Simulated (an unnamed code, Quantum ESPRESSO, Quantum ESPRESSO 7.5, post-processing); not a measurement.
**V(110), 4 layers, one monolayer of Li on longbridge sites: capacitance across a vacuum gap**

Aim: potential against charge for V(110), 4 layers, one monolayer of Li on longbridge sites facing a metal electrode, and the capacitance that follows.

Calculated with Quantum ESPRESSO 7.5; plane-wave DFT, PBE, GBRV ultrasoft pseudopotentials (geometry by the unnamed code with PAW datasets; geometry under PBE).

This is a report of a sequence of runs, with most program output left out.

### Step 1. The structure

The cell holds 5 atoms: 4 V and 1 Li. Cell: a = 2.615 Å, b = 2.615 Å, c = 24.406 Å, α = 90.0°, β = 90.0°, γ = 70.5°. It derives from V. Vacuum lies along c.

As a file:

```cif
data_structure
_symmetry_space_group_name_H-M 'P 1'
_symmetry_Int_Tables_number 1
_cell_length_a 2.6154
_cell_length_b 2.6154
_cell_length_c 24.4064
_cell_angle_alpha 90.000
_cell_angle_beta 90.000
_cell_angle_gamma 70.529
_cell_volume 157.40
loop_
_atom_site_label
_atom_site_type_symbol
_atom_site_fract_x
_atom_site_fract_y
_atom_site_fract_z
_atom_site_occupancy
V1 V 0.00000 0.00000 0.31959 1
V2 V 0.50000 0.50000 0.40708 1
V3 V 0.00000 0.00000 0.49458 1
V4 V 0.50000 0.50000 0.58208 1
Li5 Li 0.00000 0.00000 0.67917 1
```

This run has no spin polarisation, although V can carry a moment. A spin-polarised state was not tried and may lie lower.

### Step 2. Relaxation with the unnamed code

A relaxation in the unnamed code fixes the structure of this slab for the runs on it.

File input.yaml:

```yaml
crystal:
  lattice:
    - [2.1354624792, -1.51, 0.0]
    - [2.1354624792, 1.51, 0.0]
    - [0.0, 0.0, 24.4063874376]
  atoms:
    - { symbol: V, position: [0.0, 0.0, 0.3195884692] }
    - { symbol: V, position: [0.5, 0.5, 0.4070845185] }
    - { symbol: V, position: [0.0, 0.0, 0.4945805679] }
    - { symbol: V, position: [0.5, 0.5, 0.5820766172] }
    - { symbol: Li, position: [0.0, 0.0, 0.6791745644] }
kpoints:
  mp_grid: { grid: [12, 12, 1] }
hamiltonian:
  xc: pbe
scf:
  occupations: { method: fermi_dirac, width: 0.1 }
  convergence: { dr2_threshold: 1.0e-08 }
efield:
  axis: 3
  dipole_correction: true
  ramp_position: 0.97
  ramp_width: 0.04
relax:
  f_tol: 0.01
  constraints: [{ sites: [0, 1] }]
output:
  write_potential: true
  write_density: true
  volumetric_format: npy
```

The run is started by

```sh
$ dft run input.yaml --threads 4 --pin off --max-ram 8192MiB --backend cpu --events-out ev --progress --plain --runs-dir out
```

Run time: 54 s. Hardware: 4 threads of Arm Neoverse N1, shared host; peak memory 0.53 GiB.

Relaxation path:

```csv
step,energy less that of the first step (eV),largest force component (eV/Å)
1,0.0000,0.3862
2,-0.0277,0.1819
3,-0.0338,0.0275
4,-0.0341,0.0198
5,-0.0342,0.0006
```

The atoms that moved most (Å):

| atom | dx | dy | dz | length |
| --- | --- | --- | --- | --- |
| V4 | 0.000 | 0.000 | -0.177 | 0.177 |
| Li5 | 0.000 | 0.000 | -0.169 | 0.169 |
| V3 | 0.000 | 0.000 | -0.044 | 0.044 |

The relaxed structure:

```xyz
5
Lattice="2.1355 -1.5100 0.0000 2.1355 1.5100 0.0000 0.0000 0.0000 24.4064" Properties=species:S:1:pos:R:3
V     0.0000    0.0000    7.8000
V     2.1355    0.0000    9.9355
V     0.0000    0.0000   12.0272
V     2.1355    0.0000   14.0299
Li    0.0000    0.0000   16.4076
```

The relaxation lowers the energy by 7 meV an atom. Held were the atoms numbered 1 and 2; the forces quoted are those on the free ones.

This step gave:

| Property | Result |
| --- | --- |
| free energy | -11852.7152 eV |
| energy at zero smearing | -11852.5891 eV |
| smearing term TS | 0.2522 eV |
| Fermi energy | 3.640 eV |
| symmetry operations | 4 |
| work function of the upper face | 3.811 eV |
| work function of the lower face | 4.793 eV |
| dipole along the normal | 0.03503 e·Å |

### Step 3. Self-consistent run: charge -0.0193 e

ESM with bc3 puts vacuum below and a metal electrode at the cell's upper end, z = c/2, which holds the counter charge and sets the zero of potential. tot_charge counts missing electrons, so a negative value adds electrons. The energies and forces that the log prints for charged cells are not used here.

Level of this step: plane-wave DFT, PBE, GBRV ultrasoft pseudopotentials (Quantum ESPRESSO 7.5).

File q0.in:

```
&control
  prefix = 'q0'
  outdir = './out'
  pseudo_dir = './pseudo'
  calculation = 'scf'
  tprnfor = .true.
/
&system
  ibrav = 0
  nat = 5
  ntyp = 2
  ecutwfc = 40
  ecutrho = 200
  occupations = 'smearing'
  smearing = 'mv'
  degauss = 0.02
  assume_isolated = 'esm'
  esm_bc = 'bc3'
  tot_charge = -0.0193
/
&electrons
  conv_thr = 1e-08
  mixing_beta = 0.4
  electron_maxstep = 120
  mixing_mode = 'local-TF'
/
ATOMIC_SPECIES
  V   50.9415  v_pbe_v1.4.uspp.F.UPF
  Li  6.9400  li_pbe_v1.4.uspp.F.UPF
CELL_PARAMETERS angstrom
  2.13546247920000 -1.51000000000000 0.00000000000000
  2.13546247920000 1.51000000000000 0.00000000000000
  0.00000000000000 0.00000000000000 24.40638743760000
ATOMIC_POSITIONS crystal
  V   0.000000000000 0.000000000000 -0.101970056682
  V   0.500000000000 0.500000000000 -0.014474007382
  V   -0.000000000000 -0.000000000000 0.071231307135
  V   0.500000000000 0.500000000000 0.153285545736
  Li  -0.000000000000 -0.000000000000 0.250709808080
K_POINTS automatic
  12 12 1 0 0 0
```

The run is started by

```sh
$ OMP_NUM_THREADS=1 mpirun -n 4 pw.x -nk 4 -in q0.in > q0.out
```

This step gave:

| Quantity | Value |
| --- | --- |
| Fermi energy | -1.83 eV |
| vacuum line at the lower end of the cell, over the Fermi level | 4.841 eV |
| slope of the potential above | -0.5386 eV/Å |
| vacuum line at the upper end of the cell, over the Fermi level | 1.831 eV |

The potential energy, planar mean oscillates, so the rows of the table below give means over windows of 1 Å about each position, cut where the curve ends. Its maxima inside the range that stand out by 2 % of the span (Å: eV): -1.5: -1.05, 0.7: -1.35, 2.7: -2.22, 5.1: 1.25, 8.7: 3.43. Its minima: -2.5: -20.9, -0.3: -20.6, 1.7: -20.6, 3.7: -20.7, 6.2: -4.16.

Electrostatic potential energy of an electron; zero at the Fermi level. Potential energy, planar mean against z; means over each step:

```
z (Å)  potential energy, planar mean (eV)
  -12                                4.84
  -11                                4.84
  -10                                4.84
   -9                                4.84
   -8                                4.84
   -7                                4.83
   -6                                4.81
   -5                                4.61
   -4                                2.75
   -3                               -10.7
   -2                               -10.9
   -1                               -7.79
    0                               -13.3
    1                               -6.41
    2                               -14.8
    3                               -6.90
    4                               -15.0
    5                              0.0564
    6                               -3.14
    7                              0.0618
    8                                3.06
    9                                3.36
   10                                2.99
   11                                2.48
   12                                2.05
```

The run needed 87 iterations to bring the estimated error under 1e-08 Ry.

Inside the slab this potential holds the local part of the pseudopotentials, which can be repulsive at the nuclei; only its value in the vacuum has a meaning of its own.

Gauss's law asks for a slope of 180.95 q/A = -0.542 eV/Å in the gap; the run gives -0.539.

### Step 4. Ground state: charge -0.0097 e

The charge is stepped; where the run before has converged, its density is the start.

q1.in is the input of step 3 with these lines changed:

```diff
@@ -1,3 +1,3 @@
 &control
-  prefix = 'q0'
+  prefix = 'q1'
   outdir = './out'
@@ -18,3 +18,3 @@
   esm_bc = 'bc3'
-  tot_charge = -0.0193
+  tot_charge = -0.0097
 /
@@ -25,2 +25,3 @@
   mixing_mode = 'local-TF'
+  startingpot = 'file'
 /
```

The run is started by

```sh
$ cp -r out/q0.save out/q1.save
$ OMP_NUM_THREADS=1 mpirun -n 4 pw.x -nk 4 -in q1.in > q1.out
```

Numbers from this step:

```
Fermi energy                                                   : -2.789 eV
slope of the potential above                                   : -0.2706 eV/Å
vacuum line at the upper end of the cell, over the Fermi level : 2.789 eV
```

The electrode's potential over the Fermi level goes from 1.831 to 2.789 eV, the far face's from 4.841 to 4.841 eV.

### Step 5. Self-consistent run

q2.in is the input of step 4 with these lines changed:

```diff
@@ -1,3 +1,3 @@
 &control
-  prefix = 'q1'
+  prefix = 'q2'
   outdir = './out'
@@ -18,3 +18,3 @@
   esm_bc = 'bc3'
-  tot_charge = -0.0097
+  tot_charge = 0.0
 /
```

The run is started by

```sh
$ cp -r out/q1.save out/q2.save
$ OMP_NUM_THREADS=1 mpirun -n 4 pw.x -nk 4 -in q2.in > q2.out
```

This step gave:

```
Fermi energy                                                   : -3.800 eV
vacuum line at the lower end of the cell, over the Fermi level : 4.833 eV
slope of the potential above                                   : 8.67e-4 eV/Å
vacuum line at the upper end of the cell, over the Fermi level : 3.800 eV
```

The run needed 33 iterations to bring the estimated error under 1e-08 Ry.

The electrode's potential over the Fermi level goes from 2.789 to 3.800 eV, the far face's from 4.841 to 4.833 eV.

### Step 6. Ground state: charge 0.0097 e

q3.in is the input of step 5 with these lines changed:

```diff
@@ -1,3 +1,3 @@
 &control
-  prefix = 'q2'
+  prefix = 'q3'
   outdir = './out'
@@ -18,3 +18,3 @@
   esm_bc = 'bc3'
-  tot_charge = 0.0
+  tot_charge = 0.0097
 /
```

The run is started by

```sh
$ cp -r out/q2.save out/q3.save
$ OMP_NUM_THREADS=1 mpirun -n 4 pw.x -nk 4 -in q3.in > q3.out
```

Numbers from this step:

* Fermi energy: -4.841 eV
* vacuum line at the lower end of the cell, over the Fermi level: 4.840 eV
* slope of the potential above: 0.2727 eV/Å
* vacuum line at the upper end of the cell, over the Fermi level: 4.841 eV

The electrode's potential over the Fermi level goes from 3.800 to 4.841 eV, the far face's from 4.833 to 4.840 eV.

### Step 7. Ground state: charge 0.0193 e

q4.in is the input of step 6 with these lines changed:

```diff
@@ -1,3 +1,3 @@
 &control
-  prefix = 'q3'
+  prefix = 'q4'
   outdir = './out'
@@ -18,3 +18,3 @@
   esm_bc = 'bc3'
-  tot_charge = 0.0097
+  tot_charge = 0.0193
 /
```

The run is started by

```sh
$ cp -r out/q3.save out/q4.save
$ OMP_NUM_THREADS=1 mpirun -n 4 pw.x -nk 4 -in q4.in > q4.out
```

Read from the output:

- Fermi energy: -5.897 eV
- vacuum line at the lower end of the cell, over the Fermi level: 4.833 eV
- slope of the potential above: 0.5419 eV/Å
- vacuum line at the upper end of the cell, over the Fermi level: 5.897 eV

The electrode's potential over the Fermi level goes from 4.841 to 5.897 eV, the far face's from 4.840 to 4.833 eV.

### Step 8. Ground state: charge 0.0387 e

q5.in is the input of step 7 with these lines changed:

```diff
@@ -1,3 +1,3 @@
 &control
-  prefix = 'q4'
+  prefix = 'q5'
   outdir = './out'
@@ -18,3 +18,3 @@
   esm_bc = 'bc3'
-  tot_charge = 0.0193
+  tot_charge = 0.0387
 /
```

The run is started by

```sh
$ cp -r out/q4.save out/q5.save
$ OMP_NUM_THREADS=1 mpirun -n 4 pw.x -nk 4 -in q5.in > q5.out
```

Numbers from this step:

```
Fermi energy                                                   : -8.093 eV
vacuum line at the lower end of the cell, over the Fermi level : 4.826 eV
slope of the potential above                                   : 1.086 eV/Å
vacuum line at the upper end of the cell, over the Fermi level : 8.093 eV
```

The electrode's potential over the Fermi level goes from 5.897 to 8.093 eV, the far face's from 4.833 to 4.826 eV.

Gauss's law asks for a slope of 180.95 q/A = 1.086 eV/Å in the gap; the run gives 1.086.

Each curve counts from the Fermi level of its own run.

The potential energy (potential at -0.0193 e) oscillates, so the rows of the table below give means over windows of 1 Å about each position, cut where the curve ends. Its maxima inside the range that stand out by 2 % of the span (Å: eV): -1.5: -1.05, 0.7: -1.35, 2.7: -2.22, 5.1: 1.25, 8.7: 3.43. Its minima: -2.5: -20.9, -0.3: -20.6, 1.7: -20.6, 3.7: -20.7, 6.2: -4.16.

The runs together. Table of potential energy by z; means over each step:

```
z (Å)  potential at -0.0193 e (eV)  potential at -0.0097 e (eV)  potential at 0 e (eV)  potential at 0.0097 e (eV)  potential at 0.0193 e (eV)  potential at 0.0387 e (eV)
  -12                         4.84                         4.84                   4.83                        4.84                        4.83                        4.83
  -11                         4.84                         4.84                   4.83                        4.84                        4.83                        4.83
  -10                         4.84                         4.84                   4.83                        4.84                        4.83                        4.83
   -9                         4.84                         4.84                   4.83                        4.84                        4.83                        4.83
   -8                         4.84                         4.84                   4.83                        4.84                        4.83                        4.83
   -7                         4.83                         4.84                   4.83                        4.84                        4.83                        4.82
   -6                         4.81                         4.82                   4.81                        4.82                        4.81                        4.80
   -5                         4.61                         4.62                   4.61                        4.62                        4.61                        4.60
   -4                         2.75                         2.75                   2.75                        2.75                        2.75                        2.74
   -3                        -10.7                        -10.7                  -10.7                       -10.7                       -10.7                       -10.7
   -2                        -10.9                        -10.9                  -10.9                       -10.9                       -10.9                       -10.9
   -1                        -7.79                        -7.79                  -7.79                       -7.78                       -7.79                       -7.79
    0                        -13.3                        -13.3                  -13.3                       -13.3                       -13.3                       -13.3
    1                        -6.41                        -6.41                  -6.41                       -6.40                       -6.41                       -6.41
    2                        -14.8                        -14.8                  -14.8                       -14.8                       -14.8                       -14.8
    3                        -6.90                        -6.90                  -6.90                       -6.90                       -6.90                       -6.90
    4                        -15.0                        -15.0                  -15.0                       -15.0                       -15.0                       -15.0
    5                       0.0564                       0.0559                 0.0524                      0.0469                      0.0417                      0.0327
    6                        -3.14                        -3.14                  -3.15                       -3.16                       -3.17                       -3.19
    7                       0.0618                       0.0288                -0.0102                     -0.0551                      -0.102                      -0.202
    8                         3.06                         3.06                   3.07                        3.08                        3.09                        3.15
    9                         3.36                         3.51                   3.69                        3.89                        4.10                        4.58
   10                         2.99                         3.37                   3.79                        4.23                        4.70                        5.70
   11                         2.48                         3.11                   3.80                        4.51                        5.25                        6.79
   12                         2.05                         2.90                   3.80                        4.73                        5.67                        7.65
```

### Step 9. Potential against charge, and the capacitance

Read from the output:

- mean capacitance (straight-line fit): 2.297 μF/cm²
- effective gap ε₀/C: 3.855 Å

The electrode's potential less the Fermi level by charge of the slab:

| charge of the slab (1e13 e/cm²) | electrode's potential less the Fermi level (eV) |
| --- | --- |
| -2.99 | 1.83 |
| -1.50 | 2.79 |
| 0.00 | 3.80 |
| 1.50 | 4.84 |
| 2.99 | 5.90 |
| 6.00 | 8.09 |

The differential capacitance by charge of the slab:

```
charge of the slab (1e13 e/cm²)  differential capacitance (μF/cm²)
                          -2.25                               2.49
                          -0.75                               2.38
                           0.75                               2.31
                           2.25                               2.26
                           4.50                               2.20
```

### Step 10. Self-consistent run: constant Fermi level -6.0 eV

GC-SCF turns the question round: the Fermi level is set (gcscf_mu, against the electrode) and the charge is found.

mu0.in is the input of step 8 with these lines changed:

```diff
@@ -1,3 +1,3 @@
 &control
-  prefix = 'q5'
+  prefix = 'mu0'
   outdir = './out'
@@ -18,10 +18,14 @@
   esm_bc = 'bc3'
-  tot_charge = 0.0387
+  lgcscf = .true.
+  gcscf_mu = -6.0
+  gcscf_conv_thr = 0.001
 /
 &electrons
-  conv_thr = 1e-08
-  mixing_beta = 0.4
-  electron_maxstep = 120
-  mixing_mode = 'local-TF'
-  startingpot = 'file'
+  conv_thr = 1e-09
+  mixing_beta = 0.2
+  electron_maxstep = 160
+  mixing_mode = 'TF'
+  diagonalization = 'rmm-davidson'
+  diago_rmm_conv = .false.
+  diago_full_acc = .true.
 /
```

The run is started by

```sh
$ OMP_NUM_THREADS=1 mpirun -n 4 pw.x -nk 4 -in mu0.in > mu0.out
```

The program stopped the run after its cycles had begun.

The message: “c_bands (1): too many bands are not converged”. The eigensolver gave up; a looser start, smaller mixing or the cg solver usually get past it.

### Step 11. Self-consistent run: constant Fermi level -3.5 eV

mu1.in is the input of step 10 with these lines changed:

```diff
@@ -1,3 +1,3 @@
 &control
-  prefix = 'mu0'
+  prefix = 'mu1'
   outdir = './out'
@@ -19,3 +19,3 @@
   lgcscf = .true.
-  gcscf_mu = -6.0
+  gcscf_mu = -3.5
   gcscf_conv_thr = 0.001
```

The run is started by

```sh
$ OMP_NUM_THREADS=1 mpirun -n 4 pw.x -nk 4 -in mu1.in > mu1.out
```

The program stopped the run after its cycles had begun.

The message: “c_bands (1): too many bands are not converged”. The eigensolver gave up; a looser start, smaller mixing or the cg solver usually get past it.

[end of part 1 of 2]

[Logs are printed without paths, hosts, clocks, repeated set-up lines and the standing remarks that a program may print on its own settings, such as how far it seeks lower states.]

[Hosts, paths, dates, database ids (printed as entryN), source tags and the programs' standing remarks are cut or masked in the printed files.]

[Maps of the electrostatic potential energy from the unnamed code leave out the sawtooth potential of an applied field or a dipole correction, so their vacuum need not be flat; planar profiles and work functions include it.]
